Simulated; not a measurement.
**C on W(100): change of the work function**

Wanted: Δφ(θ) for C/W(100), starting from the bridge site.

Method: plane-wave DFT, PBE, built-in PAW.

## (1) The structure

The cell holds 5 atoms: 5 W. Its edges and angles: a = 3.160 Å, b = 3.160 Å, c = 24.320 Å, α = 90.0°, β = 90.0°, γ = 90.0°. Vacuum lies along c.

## (2) The clean slab

The bare slab comes first, as the zero from which every change is counted. The two lowest layers are held at bulk places and the upper ones relax. The dipole correction removes the false field that a one-sided slab makes across the periodic vacuum, so each face gets a flat vacuum level of its own.

The input, input.yaml:

```yaml
crystal:
  lattice:
    - [3.16, 0.0, 0.0]
    - [0.0, 3.16, 0.0]
    - [0.0, 0.0, 24.32]
  atoms:
    - { symbol: W, position: [0.0, 0.0, 0.3700657895] }
    - { symbol: W, position: [0.5, 0.5, 0.4350328947] }
    - { symbol: W, position: [0.0, 0.0, 0.5] }
    - { symbol: W, position: [0.5, 0.5, 0.5649671053] }
    - { symbol: W, position: [0.0, 0.0, 0.6299342105] }
kpoints:
  mp_grid: { grid: [10, 10, 1] }
hamiltonian:
  xc: pbe
scf:
  occupations: { method: fermi_dirac, width: 0.1 }
  convergence: { dr2_threshold: 1.0e-08 }
efield:
  axis: 3
  dipole_correction: true
  ramp_position: 0.97
  ramp_width: 0.06
relax:
  f_tol: 0.02
  max_steps: 60
  constraints: [{ sites: [0, 1] }]
output:
  write_potential: true
  write_density: true
  volumetric_format: npy
```

The run is started by

```
dft run input.yaml --threads 4 --pin off --max-ram 12288MiB --backend cpu --events-out ev --progress --plain --runs-dir out
```

Numbers of over 12 decimals in the logs are rounded to 6 here.

The program printed:

```text
Engine: dft, aarch64-unknown-linux-gnu
Pseudopotentials: kind: paw
Pseudopotential: W, paw, valence charge 14, recommended cutoff 420 eV (normal), W.paw
Functional definition: PBE
  parameter kappa = 0.804
  parameter beta = 0.066725
  exchange = pbe_x(kappa = kappa, mu = beta*pi^2/3)
  correlation = pbe_c(beta = beta)
Crystal: 5 atoms, lattice volume = 242.850 Å³
Basis set: ecut = 420 eV, 4785 PW (Γ), exchange–correlation on 48×48×360 points (8 copies of the dense FFT grid, shifted against one another)
Bands: 42, of which v1, the nominal top of the filled ones, is band 35 counted from 1 (34 counted from 0)
Symmetry: 8 space group operations
k-points: 21 of 100
Non-local potential: W, projectors of the file, l = 0: 3, l = 1: 2, l = 2: 2, l = 3: 1
PAW form: soft (Blöchl's): semilocal exchange-correlation on the pseudo side does not see the compensation charge
PAW one-centre angular grid: W, 590 points (default); XC on 64 Gauss nodes
Initial density: superposition of atomic densities (neutral atoms: chi_scale 0, normalization atom), corrected by the library's trained network
Initial wavefunctions: pseudopotential atomic-orbital guess
Functional: x = pbe(κ = 0.804, μ = 0.219515), c = pbe(β = 0.066725)
SCF iter   1: F=—  HF=-51918.943698 eV  |F-HF|=—  |Δ(HF+E_count)|=         —  Δρ=5.77e-3  dr2=2.38e-1  ethr=1.77e-3  p=0.000 e·Å  D=6.81e-15 V/Å  ΔV_dip=-0.00 eV  dr2_dipole=4.80e-8  V_vac-E_F(+/−)=4.36/4.36 eV  ⟨swp⟩=8.6  Hψ=4224  notcnv=0
efield: sawtooth ramp at fractional position 0.9700 (set: `efield.ramp_position`, or a place that a band, a saddle search or an elastic batch's reference lends), width 0.0600; the density the first Hamiltonian is built on has a dipole p = 0.000 e·Å; the dipole correction subtracts the counter field D = 6.81e-15 V/Å, which shifts the + side's vacuum level by -0.00 eV against the − side's; the planar-averaged density in the ramp window peaks in size at 1.3e-5 e/Å³
preconditioner: auto → LDOS  [metal: Δε(μ)=0.051 eV  Ē_g=4.216 eV  σ=0.100 eV  W_gap=0.13  n_scr=44 (ndim 8)  ℏωp=13.1 eV  f_vac=0.578  D(μ)=6.66/eV (n_scr^D=44)  β→1.0]
SCF iter   2: F=—  HF=-51918.927677 eV  |F-HF|=—  |Δ(HF+E_count)|=   1.60e-2  Δρ=4.23e-3  dr2=9.92e-2  ethr=3.40e-4  p=-0.000 e·Å  D=-4.49e-6 V/Å  ΔV_dip=0.00 eV  dr2_dipole=1.54e-7  V_vac-E_F(+/−)=4.27/4.27 eV  ⟨swp⟩=2.3  Hψ=1521  notcnv=0
SCF iter   3: F=—  HF=-51918.917963 eV  |F-HF|=—  |Δ(HF+E_count)|=   9.71e-3  Δρ=1.05e-3  dr2=7.66e-3  ethr=1.42e-4  p=-0.000 e·Å  D=-1.75e-6 V/Å  ΔV_dip=0.00 eV  dr2_dipole=1.25e-8  V_vac-E_F(+/−)=4.27/4.27 eV  ⟨swp⟩=2.0  Hψ=1340  notcnv=0
SCF iter   4: F=—  HF=-51918.918182 eV  |F-HF|=—  |Δ(HF+E_count)|=   2.18e-4  Δρ=3.29e-4  dr2=3.65e-4  ethr=1.09e-5  p=-0.000 e·Å  D=-2.82e-8 V/Å  ΔV_dip=0.00 eV  dr2_dipole=3.84e-10  V_vac-E_F(+/−)=4.25/4.25 eV  ⟨swp⟩=2.4  Hψ=1204  notcnv=0
SCF iter   5: F=—  HF=-51918.918262 eV  |F-HF|=—  |Δ(HF+E_count)|=   8.08e-5  Δρ=1.30e-4  dr2=2.94e-5  ethr=5.22e-7  p=-0.000 e·Å  D=-2.97e-7 V/Å  ΔV_dip=0.00 eV  dr2_dipole=3.48e-10  V_vac-E_F(+/−)=4.24/4.24 eV  ⟨swp⟩=3.0  Hψ=1372  notcnv=0
SCF iter   6: F=—  HF=-51918.918296 eV  |F-HF|=—  |Δ(HF+E_count)|=   3.34e-5  Δρ=4.90e-5  dr2=6.88e-6  ethr=4.21e-8  p=-0.000 e·Å  D=-2.04e-8 V/Å  ΔV_dip=0.00 eV  dr2_dipole=2.81e-12  V_vac-E_F(+/−)=4.24/4.24 eV  ⟨swp⟩=2.8  Hψ=1605  notcnv=0
SCF iter   7: F=—  HF=-51918.918591 eV  |F-HF|=—  |Δ(HF+E_count)|=   2.95e-4  Δρ=1.24e-5  dr2=3.01e-7  ethr=9.83e-9  p=0.000 e·Å  D=5.29e-8 V/Å  ΔV_dip=-0.00 eV  dr2_dipole=5.86e-12  V_vac-E_F(+/−)=4.24/4.24 eV  ⟨swp⟩=2.6  Hψ=1584  notcnv=0
SCF iter   8: F=—  HF=-51918.918592 eV  |F-HF|=—  |Δ(HF+E_count)|=   1.14e-6  Δρ=3.04e-6  dr2=3.21e-8  ethr=4.30e-10  p=0.000 e·Å  D=4.85e-8 V/Å  ΔV_dip=-0.00 eV  dr2_dipole=3.49e-14  V_vac-E_F(+/−)=4.24/4.24 eV  ⟨swp⟩=3.0  Hψ=1722  notcnv=0
SCF iter   9: F=-51918.918592 eV  HF=-51918.918592 eV  |F-HF|=9.36e-9  |Δ(HF+E_count)|=   8.29e-8  Δρ=9.99e-7  dr2=7.32e-9  ethr=1.43e-11  p=0.000 e·Å  D=6.39e-9 V/Å  ΔV_dip=-0.00 eV  dr2_dipole=2.63e-12  V_vac-E_F(+/−)=4.24/4.24 eV  ⟨swp⟩=11.3  Hψ=6762  notcnv=0
SCF 1 converged in 9 iterations: F = -51918.918592 eV  dr2 = 7.32e-9
  greatest PAW one-centre occupation: 1.000 electrons in one spin orbital (limit 2), on the W atom at site 4 (counted from 0), in its partial waves of l = 0
relax step   1: F+E_penalty+E_count = -51918.91859229 eV  Δ(F+E_penalty+E_count) = +0.000e0 eV  max|allowed force component| = 1.639e0 eV/Å  Δτ_max = 0.0000 Å  (9 SCF iters, accepted)
Initial density: handed on by an earlier stage of this run
Initial wavefunctions: those handed on with the density
SCF iter   1: F=—  HF=-51918.879997 eV  |F-HF|=—  |Δ(HF+E_count)|=         —  Δρ=1.51e-2  dr2=5.56e0  ethr=3.10e-3  p=-0.000 e·Å  D=-1.18e-7 V/Å  ΔV_dip=0.00 eV  dr2_dipole=1.66e0  V_vac-E_F(+/−)=4.29/4.29 eV  ⟨swp⟩=6.5  Hψ=2745  notcnv=0
efield: sawtooth ramp at fractional position 0.9700 (set: `efield.ramp_position`, or a place that a band, a saddle search or an elastic batch's reference lends), width 0.0600; the density the first Hamiltonian is built on has a dipole p = -0.000 e·Å; the dipole correction subtracts the counter field D = -1.18e-7 V/Å, which shifts the + side's vacuum level by +0.00 eV against the − side's; the planar-averaged density in the ramp window peaks in size at 1.6e-6 e/Å³
preconditioner: auto → LDOS  [metal: Δε(μ)=0.005 eV  Ē_g=4.376 eV  σ=0.100 eV  W_gap=0.01  n_scr=44 (ndim 8)  ℏωp=13.1 eV  f_vac=0.587  D(μ)=5.22/eV (n_scr^D=14)  β→1.0]
SCF iter   2: F=—  HF=-51918.741159 eV  |F-HF|=—  |Δ(HF+E_count)|=   1.39e-1  Δρ=5.15e-3  dr2=4.53e-1  ethr=3.10e-3  p=0.010 e·Å  D=7.19e-3 V/Å  ΔV_dip=-0.17 eV  dr2_dipole=4.88e-2  V_vac-E_F(+/−)=4.03/4.20 eV  ⟨swp⟩=2.5  Hψ=1370  notcnv=0
SCF iter   3: F=—  HF=-51918.718245 eV  |F-HF|=—  |Δ(HF+E_count)|=   2.29e-2  Δρ=2.20e-3  dr2=7.77e-2  ethr=6.46e-4  p=0.001 e·Å  D=8.05e-4 V/Å  ΔV_dip=-0.02 eV  dr2_dipole=3.64e-3  V_vac-E_F(+/−)=4.21/4.23 eV  ⟨swp⟩=2.6  Hψ=1355  notcnv=0
SCF iter   4: F=—  HF=-51918.711395 eV  |F-HF|=—  |Δ(HF+E_count)|=   6.85e-3  Δρ=4.65e-4  dr2=2.81e-3  ethr=1.11e-4  p=0.004 e·Å  D=2.81e-3 V/Å  ΔV_dip=-0.07 eV  dr2_dipole=7.59e-4  V_vac-E_F(+/−)=4.16/4.23 eV  ⟨swp⟩=2.4  Hψ=1325  notcnv=0
SCF iter   5: F=—  HF=-51918.711062 eV  |F-HF|=—  |Δ(HF+E_count)|=   3.34e-4  Δρ=1.40e-4  dr2=1.27e-4  ethr=4.02e-6  p=0.004 e·Å  D=2.99e-3 V/Å  ΔV_dip=-0.07 eV  dr2_dipole=1.78e-6  V_vac-E_F(+/−)=4.16/4.23 eV  ⟨swp⟩=2.5  Hψ=1445  notcnv=0
[...]
SCF iter   5: F=—  HF=-51919.038291 eV  |F-HF|=—  |Δ(HF+E_count)|=   1.21e-4  Δρ=1.03e-4  dr2=4.71e-5  ethr=3.83e-6  p=0.006 e·Å  D=4.72e-3 V/Å  ΔV_dip=-0.11 eV  dr2_dipole=1.69e-6  V_vac-E_F(+/−)=4.14/4.25 eV  ⟨swp⟩=2.1  Hψ=1332  notcnv=0
SCF iter   6: F=—  HF=-51919.038293 eV  |F-HF|=—  |Δ(HF+E_count)|=   1.57e-6  Δρ=3.72e-5  dr2=7.12e-6  ethr=6.73e-8  p=0.006 e·Å  D=4.64e-3 V/Å  ΔV_dip=-0.11 eV  dr2_dipole=2.85e-7  V_vac-E_F(+/−)=4.14/4.25 eV  ⟨swp⟩=2.9  Hψ=1694  notcnv=0
SCF iter   7: F=—  HF=-51919.038588 eV  |F-HF|=—  |Δ(HF+E_count)|=   2.96e-4  Δρ=1.66e-5  dr2=1.81e-6  ethr=1.02e-8  p=0.006 e·Å  D=4.57e-3 V/Å  ΔV_dip=-0.11 eV  dr2_dipole=1.37e-7  V_vac-E_F(+/−)=4.14/4.25 eV  ⟨swp⟩=2.2  Hψ=1214  notcnv=0
SCF iter   8: F=—  HF=-51919.038589 eV  |F-HF|=—  |Δ(HF+E_count)|=   2.16e-7  Δρ=4.09e-6  dr2=4.58e-8  ethr=2.59e-9  p=0.006 e·Å  D=4.55e-3 V/Å  ΔV_dip=-0.11 eV  dr2_dipole=3.86e-10  V_vac-E_F(+/−)=4.14/4.25 eV  ⟨swp⟩=2.0  Hψ=1163  notcnv=0
SCF iter   9: F=—  HF=-51919.038589 eV  |F-HF|=—  |Δ(HF+E_count)|=   8.69e-8  Δρ=1.79e-6  dr2=1.89e-8  ethr=1.43e-11  p=0.006 e·Å  D=4.55e-3 V/Å  ΔV_dip=-0.11 eV  dr2_dipole=9.83e-10  V_vac-E_F(+/−)=4.14/4.25 eV  ⟨swp⟩=12.2  Hψ=7250  notcnv=0
SCF iter  10: F=-51919.038589 eV  HF=-51919.038589 eV  |F-HF|=4.23e-9  |Δ(HF+E_count)|=   1.30e-8  Δρ=5.99e-7  dr2=1.70e-9  ethr=1.43e-11  p=0.006 e·Å  D=4.55e-3 V/Å  ΔV_dip=-0.11 eV  dr2_dipole=1.00e-10  V_vac-E_F(+/−)=4.14/4.25 eV  ⟨swp⟩=10.8  Hψ=6273  notcnv=0
SCF 3 converged in 10 iterations: F = -51919.038589 eV  dr2 = 1.70e-9
  greatest PAW one-centre occupation: 1.000 electrons in one spin orbital (limit 2), on the W atom at site 0 (counted from 0), in its partial waves of l = 0
relax step   3: F+E_penalty+E_count = -51919.03858875 eV  Δ(F+E_penalty+E_count) = -1.200e-1 eV  max|allowed force component| = 1.109e-1 eV/Å  Δτ_max = 0.0949 Å  (10 SCF iters, accepted)
SCF iter   1: F=—  HF=-51919.039369 eV  |F-HF|=—  |Δ(HF+E_count)|=         —  Δρ=7.19e-4  dr2=1.77e-2  ethr=2.06e-4  p=0.006 e·Å  D=4.55e-3 V/Å  ΔV_dip=-0.11 eV  dr2_dipole=6.02e-3  V_vac-E_F(+/−)=4.13/4.25 eV  ⟨swp⟩=1.9  Hψ=1348  notcnv=0
efield: sawtooth ramp at fractional position 0.9700 (set: `efield.ramp_position`, or a place that a band, a saddle search or an elastic batch's reference lends), width 0.0600; the density the first Hamiltonian is built on has a dipole p = 0.006 e·Å; the dipole correction subtracts the counter field D = 4.55e-3 V/Å, which shifts the + side's vacuum level by -0.11 eV against the − side's; the planar-averaged density in the ramp window peaks in size at 2.0e-6 e/Å³
preconditioner: auto → LDOS  [metal: Δε(μ)=0.027 eV  Ē_g=4.265 eV  σ=0.100 eV  W_gap=0.07  n_scr=44 (ndim 8)  ℏωp=13.1 eV  f_vac=0.582  D(μ)=6.19/eV (n_scr^D=44)  β→1.0]
SCF iter   2: F=—  HF=-51919.039121 eV  |F-HF|=—  |Δ(HF+E_count)|=   2.48e-4  Δρ=1.91e-4  dr2=2.85e-4  ethr=2.53e-5  p=0.006 e·Å  D=4.61e-3 V/Å  ΔV_dip=-0.11 eV  dr2_dipole=1.17e-5  V_vac-E_F(+/−)=4.14/4.25 eV  ⟨swp⟩=1.2  Hψ=1060  notcnv=0
SCF iter   3: F=—  HF=-51919.039084 eV  |F-HF|=—  |Δ(HF+E_count)|=   3.65e-5  Δρ=1.47e-4  dr2=2.39e-4  ethr=4.07e-7  p=0.006 e·Å  D=4.64e-3 V/Å  ΔV_dip=-0.11 eV  dr2_dipole=1.45e-6  V_vac-E_F(+/−)=4.14/4.25 eV  ⟨swp⟩=3.4  Hψ=1818  notcnv=0
SCF iter   4: F=—  HF=-51919.039064 eV  |F-HF|=—  |Δ(HF+E_count)|=   2.00e-5  Δρ=1.73e-5  dr2=1.82e-6  ethr=3.42e-7  p=0.006 e·Å  D=4.58e-3 V/Å  ΔV_dip=-0.11 eV  dr2_dipole=6.73e-8  V_vac-E_F(+/−)=4.14/4.25 eV  ⟨swp⟩=2.0  Hψ=1140  notcnv=0
SCF iter   5: F=—  HF=-51919.039341 eV  |F-HF|=—  |Δ(HF+E_count)|=   2.76e-4  Δρ=5.75e-6  dr2=1.23e-7  ethr=2.59e-9  p=0.006 e·Å  D=4.55e-3 V/Å  ΔV_dip=-0.11 eV  dr2_dipole=8.20e-9  V_vac-E_F(+/−)=4.14/4.25 eV  ⟨swp⟩=3.0  Hψ=1642  notcnv=0
SCF iter   6: F=—  HF=-51919.039341 eV  |F-HF|=—  |Δ(HF+E_count)|=   2.08e-7  Δρ=2.11e-6  dr2=5.19e-8  ethr=1.43e-11  p=0.006 e·Å  D=4.52e-3 V/Å  ΔV_dip=-0.11 eV  dr2_dipole=1.63e-8  V_vac-E_F(+/−)=4.14/4.25 eV  ⟨swp⟩=12.2  Hψ=7432  notcnv=0
SCF iter   7: F=-51919.039341 eV  HF=-51919.039341 eV  |F-HF|=8.86e-9  |Δ(HF+E_count)|=   6.29e-9  Δρ=8.71e-7  dr2=3.26e-9  ethr=1.43e-11  p=0.006 e·Å  D=4.51e-3 V/Å  ΔV_dip=-0.11 eV  dr2_dipole=1.77e-10  V_vac-E_F(+/−)=4.14/4.25 eV  ⟨swp⟩=9.3  Hψ=6768  notcnv=0
SCF 4 converged in 7 iterations: F = -51919.039341 eV  dr2 = 3.26e-9
relax step   4: F+E_penalty+E_count = -51919.03934085 eV  Δ(F+E_penalty+E_count) = -7.521e-4 eV  max|allowed force component| = 1.137e-2 eV/Å  Δτ_max = 0.0081 Å  (7 SCF iters, accepted)
NSCF: frozen V_eff on 21 k-points
the band table was solved once a step of the walk had ended and its energy, with any forces and stress, was formed, with the checks that follow a solve (4289 applications of the Hamiltonian). They found nothing against the state; the energy, forces and stress were not computed again (output.eigenvalues in the input reference)
WARN: The output density's exchange-correlation potential varies sharply where the density is thin. Do not read a vacuum level from v_tot or v_xc, or from such a field of the output density. On a cell that repeats whose density bears no net charge and no dipole along the vacuum's axis use v_es (v_loc + v_h of the components); under efield.dipole_correction with no amplitude use v_es + v_field, which holds any externa [...]
SCF converged after 7 iterations
Free energy (F): -51919.039341 eV
Harris-Foulkes:  -51919.039341 eV  (|F-HF|=8.86e-9)
Internal energy: -51918.842746 eV  (E = F + TS)
E sigma→0 (E₀):  -51918.941043 eV
Entropy (-TS):   -0.196595 eV (-39.319 meV/atom)
Fermi energy:    4.620243 eV
Dipole field:    D = 0.004493 V/Å  (p = 0.006030 e·Å, saw-weighted, corrected)
Work function:   Φ+ = 4.1402 eV   Φ− = 4.2494 eV
Levels:          The Fermi level and band energies are counted from a zero that moves with the ramp; work functions are not
--- Per-component energies (eV) ---
  E_band       = -1645.525445
  E_kinetic    = 2239.554233
  E_local      = -86120.570797  (includes V_loc(G=0)·N_el)
  E_nonlocal   = 8.038723
  E_hartree    = 42018.601418
  E_xc         = -1327.547464
  E_vxc        = -1184.523890  (∫ρ·V_xc dr)
  E_paw        = -42812.973405  (= ΣΔE_a)
  E_vpaw       = -625.236123  (= ΣTr[D̂ρ^β])
  E_aug_tail   = -0.000292  (compensation charges beyond the density's cutoff)
  E_efield     = 0.000014  (sawtooth field / dipole correction)
  E_vefield    = 0.002352  (∫n·V_field dr)
  E_ewald      = 34076.054825
  E_smearing   = -0.196595  (= −TS)
  E_closure    = 0.000000  (closes the sum)
  Σ components = -51919.039341   (vs F -51919.039341, Δ=0.00e0)
--- Forces (eV/Å), atoms counted from 1 ---
  atom   1  W      0.00000000    -0.00000000     1.20959450
  atom   2  W     -0.00000000    -0.00000000    -1.22296267
  atom   3  W      0.00000000     0.00000000     0.00014571
  atom   4  W      0.00000000    -0.00000000     0.01137142
  atom   5  W      0.00000000    -0.00000000     0.00182161
  max |Σ_I F_I| component: 2.94e-5 eV/Å
--- Band table (eV; the first three rows and the last of 21) ---
  k-point 0: bands = [... 31 lower, 3.9705, 3.9705, 4.2691, 4.4037, 4.5664, 4.7148, 4.7280, 4.7280, ... 3 higher]
  k-point 1: bands = [... 31 lower, 3.9594, 4.0699, 4.0781, 4.2619, 4.4865, 4.7449, 5.3699, 5.3799, ... 3 higher]
  k-point 2: bands = [... 31 lower, 3.7211, 3.7457, 3.8845, 3.9815, 5.0012, 5.2755, 5.4385, 5.6903, ... 3 higher]
  k-point 20: bands = [... 31 lower, 3.6825, 3.6825, 6.3997, 6.3997, 6.4530, 6.5928, 7.0133, 7.0133, ... 3 higher]
--- Relaxed structure (4 steps of the walk, 3 accepted, 0 SCFs on fresh bases) ---
  F+E_penalty+E_count = -51919.03934085 eV   max|allowed force component| = 1.137e-2 eV/Å
  atoms:
    - { symbol: W, position: [0.0, 0.0, 0.3700657895] }
    - { symbol: W, position: [0.500000, 0.500000, 0.435033] }
    - { symbol: W, position: [-1.881749432183087e-19, 0, 0.499874] }
    - { symbol: W, position: [0.500000, 0.500000, 0.567443] }
    - { symbol: W, position: [-5.786327798059582e-18, 0, 0.626065] }
```

It took 22 s on 4 threads of Arm Neoverse V1, shared host; peak memory 0.62 GiB.

Relaxation path:

```csv
step,energy less that of the first step (eV),largest force component (eV/Å)
1,0.0000,1.6387
2,0.2072,2.8808
3,-0.1200,0.1109
4,-0.1207,0.0114
```

Relaxation step 2 was tried and not accepted.

The run keeps the 8 symmetry operations that it works with, so distortions that break them were not tested.

The atoms that moved most (Å):

```csv
atom,dx,dy,dz,length
W5,0.000,0.000,-0.094,0.094
W4,0.000,0.000,0.060,0.060
```

The relaxed structure:

```xyz
5
Lattice="3.1600 0.0000 0.0000 0.0000 3.1600 0.0000 0.0000 0.0000 24.3200" Properties=species:S:1:pos:R:3
W     0.0000    0.0000    9.0000
W     1.5800    1.5800   10.5800
W     0.0000    0.0000   12.1569
W     1.5800    1.5800   13.8002
W     0.0000    0.0000   15.2259
```

This step gave:

```yaml
energy_at_zero_smearing: -51918.9410 eV
work_function_upper_face: 4.140 eV
work_function_lower_face: 4.249 eV
dipole_along_the_normal: 0.006030 e·Å
step_between_the_vacuum_levels: -0.1093 eV
```

Running mean over 1.58 Å of the planar mean; the ramp of the sawtooth is left out. Table of electron's electrostatic potential energy less the Fermi level by z:

z (Å), electron's electrostatic potential energy less the Fermi level (eV) and a bar from the least value:
```
      3.0        4.2 ##############################
      3.5        4.2 ##############################
      4.0        4.2 ##############################
      4.5        4.2 ##############################
      5.0        4.2 ##############################
      5.5        4.2 ##############################
      6.0        4.2 ##############################
      6.5        4.0 ##############################
      7.0        3.4 #############################
      7.5        1.7 ##########################
      8.0       -2.6 ###################
      8.5       -8.0 ##########
      9.0      -11.3 ####
      9.5      -12.1 ###
     10.0      -12.3 ###
     10.5      -12.5 ##
     11.0      -12.7 ##
     11.5      -12.7 ##
     12.0      -12.6 ##
     12.5      -12.2 ###
     13.0      -12.0 ###
     13.5      -12.4 ##
     14.0      -13.4 #
     14.5      -13.9 
     15.0      -13.0 ##
     15.5      -10.1 ######
     16.0       -5.1 ###############
     16.5        0.1 #######################
     17.0        2.8 ############################
     17.5        3.7 #############################
     18.0        4.0 ##############################
     18.5        4.1 ##############################
     19.0        4.1 ##############################
     19.5        4.1 ##############################
     20.0        4.1 ##############################
     20.5        4.1 ##############################
     21.0        4.1 ##############################
```

The relaxation took 4 steps and lowered the energy by 0.12 eV; the largest force on the free atoms ends at 0.011 eV/Å.

The work function of the upper face is 4.14 eV.

(Continued in part 2 of 5.)

[Logs are printed without paths, hosts, clocks, repeated set-up lines and the standing remarks that a program may print on its own settings, such as how far it seeks lower states.]

[Hosts, paths, dates, database ids (printed as entryN), source tags and the programs' standing remarks are cut or masked in the printed files.]

[Maps of the electrostatic potential energy from the program leave out the sawtooth potential of an applied field or a dipole correction, so their vacuum need not be flat; planar profiles and work functions include it.]
